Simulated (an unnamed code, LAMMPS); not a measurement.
# Li+ TFSI- in tetrahydrofuran and diglyme at 350 K (88 atoms): cheaper and dearer calculations compared, part 4 of 4

One fixed geometry of Li+ TFSI- in tetrahydrofuran and diglyme at 350 K (88 atoms) is solved on a ladder of settings. A setting counts as converged where the r.m.s. difference of forces stays under 1 % of the r.m.s. force.

unnamed code; Kohn-Sham DFT, PBE+D3(BJ), PAW (set soft_2), plane waves.

The cell: 22 C, 12 O, 44 H, 1 N, 2 S, 6 F and 1 Li. The network of contacts between molecules at the start is that of the classical potential that made the cell. The density was typed from a rule of thumb and may lie off the real one at this temperature. Only the Γ point is sampled in the main run, in a cell whose shortest periodic width is 10 Å.

So far. Step 11 (Cutoff 250 eV): Forces differ from the reference by 333 meV/Å r.m.s., 35 % of their size, far over a tolerance of 1 %; the energy by +646 meV/atom, the pressure by +2.5 GPa and the gap by -0.058 eV. The setting is coarser than the default on purpose. Step 12 (Functional HSE06+D3(BJ)): Forces differ from the reference by 302 meV/Å r.m.s., 32 % of their size; the pressure by -2.8 GPa and the gap by +1.6 eV.

## Step 14: The reference in detail

With the settings judged, the reference run is read for its physics.

Neighbours are counted within 1.34 Å (H-C), 1.85 Å (C-C), 1.73 Å (C-O), 1.62 Å (C-F), 2.21 Å (C-S), 1.88 Å (O-S), 2.27 Å (O-Li), 1.98 Å (S-N).

Length of the force by element and coordination:

```
element  coordination  atoms  mean length of the force (eV/Å)  spread  least   most
      C           all     22                             2.05   0.970  0.668   4.52
      F           all      6                             1.02   0.548  0.434   1.96
      H           all     44                             1.06   0.555  0.228   2.90
     Li           all      1                            0.519       0  0.519  0.519
      N           all      1                             2.90       0   2.90   2.90
      O           all     12                             1.38   0.568  0.558   2.48
      O             1      2                             1.25   0.443  0.811   1.70
      O             2      8                             1.32   0.507  0.558   2.46
      O             3      2                             1.74   0.741  0.997   2.48
      S           all      2                             3.17   0.207   2.96   3.37
```

Löwdin charges by element and coordination (they lack the spilled electrons, 0.043 e an atom on average):

```
element  coordination  atoms  mean charge (e)  spread   least    most
      C           all     22          -0.0675   0.246  -0.310   0.672
      F           all      6           -0.217  0.0085  -0.232  -0.206
      H           all     44            0.185  0.0157   0.149   0.224
     Li           all      1            0.749       0   0.749   0.749
      N           all      1            -0.86       0   -0.86   -0.86
      O           all     12           -0.485   0.178  -0.763  -0.330
      O             1      2           -0.720  0.0196  -0.740  -0.701
      O             2      8           -0.455   0.171  -0.763  -0.330
      O             3      2           -0.372  0.0124  -0.384  -0.359
      S           all      2             2.20  3.0e-4    2.20    2.20
```

Density of states as counts of states in windows of 1 eV (from the Fermi level), total and the larger projections:

```
from (eV)  to (eV)  total   C p  H s  F p  C s
      -14      -13    7.8   0.7  1.2  0.6  3.4
      -13      -12    5.4   0.5  1.1  0.3  2.5
      -12      -11    7.9   0.8  1.8  0.6  2.6
      -11      -10    4.2   0.9  0.6  0.8  0.6
      -10       -9   20.7   4.9  3.0  5.6  3.2
       -9       -8    5.2   1.0  0.7  0.5  0.9
       -8       -7   15.4   6.7  2.1  0.4  0.2
       -7       -6   30.3  11.0  3.7  6.2  0.2
       -6       -5   28.4   8.7  4.1  9.1  0.3
       -5       -4   23.3   7.9  4.1  6.2  0.2
       -4       -3   24.1   9.7  4.1  0.7  0.2
       -3       -2   24.2   7.4  4.2  0.6  0.3
       -2       -1    9.8   1.2  1.2  0.0  0.1
       -1        0    9.5   1.0  1.8  0.0  0.0
        0        1    1.2   0.1  0.2  0.0  0.0
        1        3    0.0   0.0  0.0  0.0  0.0
        3        4    0.1   0.0  0.0  0.0  0.0
        4        5    9.7   2.0  1.5  0.4  0.8
```

The curve was stored every 0.10 eV, coarse against its broadening of 0.08 eV, so these counts are rough.

With fixed occupations the program's Fermi level is the highest filled level; weight inside the gap is the broadening of levels at its edges.

Between -26 and -14 eV lie 41 more states.

Not all projections were asked for or kept, so they needn't add up to the total.

The levels nearest the highest filled one (over half full), pooled over k-points and spins:

```
level less the highest filled one (eV)  occupation
                                 -1.04           2
                                -0.735           2
                                -0.603           2
                                -0.451           2
                                -0.212           2
                                     0           2
                                  4.08           0
                                  4.36           0
                                  4.52           0
                                  4.82           0
                                  4.94           0
                                  5.06           0
```

Electrostatic potential energy in the bc plane at fractional x = 0.302, with atoms of N and S and C and F and H within 0.2 Å of it. With pseudopotentials it is smooth inside the atoms' cores, unlike the true potential.

Ten even steps from '0' (-45 eV) to '9' (6 eV), each cell a mean:
```
9999999999999999985126779999
9999998889999999998789999999
9999988667999999999999999999
9999998632699999999999999877
6999999843699999999999998411
5999999988999999999999998200
8999999999999999999999887534
9999999999999999999973246778
9999999999999999999950017889
8789999999999999999972148888
3027999999999999999998899998
1004889999999999999999999997
5223247899999999999999999998
8730104899999999999999999999
8730203799999999999999999999
7752126899999999999999999988
2146678999999999999999998446
0016899999999999999999997334
1037899999999999878999999876
6556999999999998413799999998
9856999999999976200699999999
9999999999999867523689999999
9999999999999999874136789999
9999999999999999982003138999
```
Columns run along b (10.0 Å; values clipped at the 3rd and 97th percentile), rows up along c (10.0 Å). Atoms in or near the plane, at fractional coordinates: N at (0.05, 0.52), S at (0.15, 0.40), C at (0.04, 0.26), F at (0.78, 0.63), F at (0.95, 0.77), C at (0.62, 0.14), C at (0.70, 0.01), H at (0.81, 0.01).

Valence density in the bc plane at fractional x = 0.302, with atoms of N and S and C and F and H within 0.2 Å of it. It is the smooth field of the valence electrons, not physical close to the nuclei.

Ten steps, logarithmic in the rise over the least value, from '0' (0 e/Å³) to '9' (11 e/Å³), each cell a mean:
```
0000011111000000135655431000
0001122332100000124543210000
0001233455320000012221000111
3101223567531000000100001355
5200112466531000000000013798
6200001244310000000000114799
4200000111100000000023434577
2100000000000000000257864433
1111000000000000000269974321
3442100000000000000258863212
6765210000000000000024431124
7775421000000000000001100124
5666543210000000000000000013
3455444310000000000000000012
2344344320000000000000000111
3455444210000000000000012333
5555332100000000010000024665
5654210000000001222110025665
5554210000000012344210013444
3555310000000123555420001122
2455310000000245566421000001
1233200000001244556542210000
0111000000000123345655431000
0000000100000001235666642000
```
Columns run along b (10.0 Å), rows up along c (10.0 Å). Atoms in or near the plane, at fractional coordinates: N at (0.05, 0.52), S at (0.15, 0.40), C at (0.04, 0.26), F at (0.78, 0.63), F at (0.95, 0.77), C at (0.62, 0.14), C at (0.70, 0.01), H at (0.81, 0.01).

Mean Löwdin charges: C -0.07, F -0.22, H +0.18, Li +0.75, N -0.86, O -0.49 e (they miss 1.4 % of the electrons, so they add up to more than the cell's charge).

## Step 15: Structure statistics

Bonds and neighbours are counted at the geometry of the runs.

Density 1.17 g/cm³, 11.31 Å³ an atom.

Pair distribution functions g(r), in bins of 0.2 Å:

```
r (Å)  total   H-H   H-C   H-O   H-F   H-S  H-Li
 1.00   2.16  0.00  8.65  0.00  0.00  0.00  0.00
 1.20   1.61  0.00  6.45  0.00  0.00  0.00  0.00
 1.40   1.41  0.00  0.00  0.00  0.00  0.00  0.00
 1.60   0.61  0.74  0.00  0.00  0.00  0.00  0.00
 1.80   0.76  2.81  0.00  0.00  0.00  0.00  0.00
 2.00   0.94  0.21  0.78  4.33  0.00  0.00  0.00
 2.20   1.31  0.74  2.65  1.95  0.33  0.00  0.00
 2.40   1.23  1.83  0.55  0.50  0.81  0.00  1.53
 2.60   0.86  1.27  0.72  0.77  0.65  0.00  0.00
 2.80   0.88  0.82  0.83  1.44  0.94  0.00  0.00
 3.00   0.88  1.53  0.82  0.94  0.33  0.00  0.95
 3.20   0.73  0.36  1.11  0.66  1.48  0.42  1.73
 3.40   0.76  0.74  0.97  0.66  0.38  0.74  1.54
 3.60   0.74  0.89  0.54  0.69  1.04  0.35  3.56
 3.80   0.87  1.01  0.76  0.57  0.84  0.30  1.81
 4.00   0.97  1.13  0.92  0.75  1.48  1.14  2.23
 4.20   0.94  0.84  0.99  1.22  0.67  1.28  1.01
 4.40   1.10  1.04  1.12  1.00  1.68  0.70  0.47
 4.60   1.06  1.20  1.06  0.92  0.71  1.68  0.00
 4.80   1.08  1.12  1.01  1.53  1.05  1.16  0.40
```

Bonds by pair of elements; cutoffs follow the first minimum of g(r), held within bounds set by covalent radii, and pairs that aren't listed don't count as bonded:

```
pair A-B  cutoff (Å)  bonds  mean length (Å)  spread (Å)  shortest (Å)  B about A  A about B
     H-C        1.34     44             1.09       0.031          1.02          1          2
     C-C        1.85     10             1.52       0.035          1.45      0.909      0.909
     C-O        1.73     16             1.44       0.033          1.36      0.727       1.33
     C-F        1.62      6             1.37       0.021          1.34      0.273          1
     C-S        2.21      2             1.85       0.021          1.83      0.091          1
     O-S        1.88      4             1.45       0.013          1.44      0.333          2
    O-Li        2.27      4             2.02       0.041          1.99      0.333          4
     S-N        1.98      2             1.54        0.01          1.53          1          2
```

How many atoms have how many bonded neighbours:

```
element  mean   1  2  3   4
      C     4   0  0  0  22
      F     1   6  0  0   0
      H     1  44  0  0   0
     Li     4   0  0  0   1
      N     2   0  1  0   0
      O     2   2  8  2   0
      S     4   0  0  0   2
```

Rings of the network by King's shortest-path rule, up to 12 atoms, one path for each pair of neighbours; H, halogens, alkali and alkaline-earth atoms are left out, and the last column divides by all other atoms, bonded or not:

```
ring size (atoms)  rings  per network atom
                5      2             0.054
```

With the cutoffs above, all C atoms have 4, all F atoms have 1, all H atoms have 1 and all Li atoms have 4 bonded neighbours. All rings counted have 5 atoms.

A closer look about C75, picked at random: 11 atoms, nearest first, numbered in the order of the input, with positions taken from that point.

```
atom      x      y      z  distance (Å)  bonds  Löwdin charge (e)     Fx     Fy  Fz (eV/Å)
 C75   0.00   0.00   0.00          0.00      4              -0.26   2.85   0.15      -0.78
 H81   0.14  -1.06  -0.30          1.11      1               0.17   0.28   0.11       0.04
 H80   0.95   0.33   0.54          1.14      1               0.18  -1.01  -0.18      -0.46
 C79  -1.22   0.04   0.78          1.45      4              -0.05  -1.40  -0.40       1.70
 C76  -0.31   0.75  -1.28          1.52      4              -0.31  -1.69   0.50       0.12
 H86  -1.24  -0.86   1.45          2.09      1               0.19  -0.37   0.12      -0.29
 H87  -1.38   0.89   1.45          2.19      1               0.18   0.37   0.23      -0.02
 H82   0.30   0.55  -2.13          2.22      1               0.20   0.75  -0.85      -0.80
 H83  -0.32   1.84  -1.28          2.26      1               0.19   0.29   0.67       0.87
 O78  -2.30   0.01  -0.14          2.30      2              -0.39  -0.43   0.09      -1.30
 C77  -1.78   0.34  -1.50          2.36      4              -0.07   0.99  -0.56       1.54
```

The column of bonds counts only the pairs H-C within 1.34 Å, C-C within 1.85 Å, C-O within 1.73 Å, C-F within 1.62 Å, C-S within 2.21 Å, O-S within 1.88 Å, O-Li within 2.27 Å, S-N within 1.98 Å; other neighbours, such as metal atoms beside each other in a compound, aren't counted, and periodic images can show an atom twice.

## Step 16: Results

| Item | Value |
| --- | --- |
| free energy per atom | -230.2992 eV/atom |
| pressure | 1.52 GPa |
| r.m.s. force component | 0.9527 eV/Å |
| gap (highest filled to lowest empty level) | 4.075 eV |
| wall time of the 8 DFT runs | 6.4 min |

What this shows: Tightening the reference moves its forces by 0.45 % with a cutoff of 500 eV and 0.34 % with the k-mesh 2×2×2, within the tolerance. Of the other numerical variants, support functions medium (0.57 %) stays within 1 % of the reference; cutoff 250 eV (35 %) lies over 1 %. Among the changes of functional, dispersion, potentials or spin set against this reference, functional HSE06+D3(BJ) moves the forces most, by 302 meV/Å r.m.s. (32 %). At 88 atoms the run with support functions medium takes roughly 13 times the time of plane waves (whose run also made extra analyses, so the like-for-like ratio is larger), in 16 SCF cycles against 10. In energy the support functions at preset levels lie below plane waves at 420 eV. Their grid holds more waves than that cutoff, so part of the difference is likely the reference's own basis error. The gap changes by +1.63 eV with HSE06 (besides, the parameters of the dispersion term change with the functional).

Between filled and empty levels lie 4.08 eV (at Γ alone); a semilocal functional tends to put such gaps too low. In a disordered cell it changes from sample to sample and from frame to frame. With the cutoffs above, all C atoms have 4, all F atoms have 1, all H atoms have 1 and all Li atoms have 4 bonded neighbours.

**Limits.** The force components of 0.95 eV/Å r.m.s. come partly from thermal motion and partly from the difference between the classical potential and DFT, above all in bond lengths inside molecules. The pressure of 1.5 GPa is that of one thermal frame, in which the classical model's bond lengths enter as well as the volume, without the kinetic term and with the strain of bonds inside molecules.

Measured cost of this study's runs, whether or not they are used above (LiH44C22S2NO12F6, 88 atoms), on shared hosts:

| program | run | level | k-mesh | cutoff | hardware | wall time |
| --- | --- | --- | --- | --- | --- | --- |
| unnamed code | SCF and DOS | PBE+D3(BJ) | 1×1×1 | 420 eV | 4 threads of Arm Neoverse V2 | 9.4 s |
| unnamed code | SCF and DOS | – | 1×1×1 | 420 eV | 4 threads of Arm Neoverse V2 | 17 s |
| unnamed code | SCF and DOS | PBE+D3(BJ) | 2×2×2 | 420 eV | 4 threads of Arm Neoverse V2 | 65 s |
| unnamed code | SCF and DOS | PBE+D3(BJ) | 1×1×1 | 1050 eV | 4 threads of Arm Neoverse V2 | 50 s |
| unnamed code | SCF and DOS | PBE+D3(BJ), medium-accuracy support functions | 1×1×1 | 631 eV | 4 threads of Arm Neoverse V2 | 2 min |
| unnamed code | SCF and DOS | PBE+D3(BJ) | 1×1×1 | 500 eV | 4 threads of Arm Neoverse V2 | 10 s |
| unnamed code | SCF and DOS (altered settings) | PBE+D3(BJ) | 1×1×1 | 250 eV | 4 threads of Arm Neoverse V2 | 5.1 s |
| unnamed code | SCF and DOS | HSE06+D3(BJ) | 1×1×1 | 420 eV | 4 threads of Arm Neoverse V2 | 1.7 min |

[Logs are printed without paths, hosts, clocks, repeated set-up lines and the standing remarks that a program may print on its own settings, such as how far it seeks lower states.]

[Hosts, paths, dates, database ids (printed as entryN), source tags and the programs' standing remarks are cut or masked in the printed files.]
